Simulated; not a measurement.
**Rb2La: relaxing a made-up structure**

It takes space group P6/mmm (No. 191, hexagonal). The conventional cell has a = 7.544 Å, b = 7.544 Å, c = 3.744 Å, α = 90.00°, β = 90.00°, γ = 120.00°. La has 2 La at 3.74 Å nearest. Rb has 2 Rb at 3.74 Å nearest. Farther neighbours are not listed.

| Quantity | Value |
| --- | --- |
| method | DFT, r2SCAN, plane-wave PAW, files of the set soft_1, scalar-relativistic, no spin, cell and ions relaxed at zero pressure; PAW set soft_1 (and 1 further level or step) |
| program | unnamed code |
| settings of one run | cutoff 500 eV, 5×5×5 k-mesh, Fermi-Dirac occupations, smearing width 0.05 eV, PAW set soft 1 |
| cost | 2 runs, 44 s in all on 4 threads of Intel Xeon Platinum 8488C (Sapphire Rapids), shared host (the runs of this entry) |
| notes | Bands cross the Fermi level, so it is a metal or semimetal at this level. The electron count is odd, which forces that without spin polarisation or a larger cell. Spin-orbit coupling is left out, which can matter for elements this heavy. |
| space group, relaxed | P6/mmm |
| conventional cell | a = 7.544, b = 7.544, c = 3.744 Å; α = 90.0°, β = 90.0°, γ = 120.0° |
| volume per atom | 61.51 Å³ (guess 66.85) |

Rb2La relaxes to P6/mmm with a = 7.544, b = 7.544 and c = 3.744 Å. The guessed volume was 9 % too large.

[Hosts, paths, dates, database ids (printed as entryN), source tags and the programs' standing remarks are cut or masked in the printed files.]
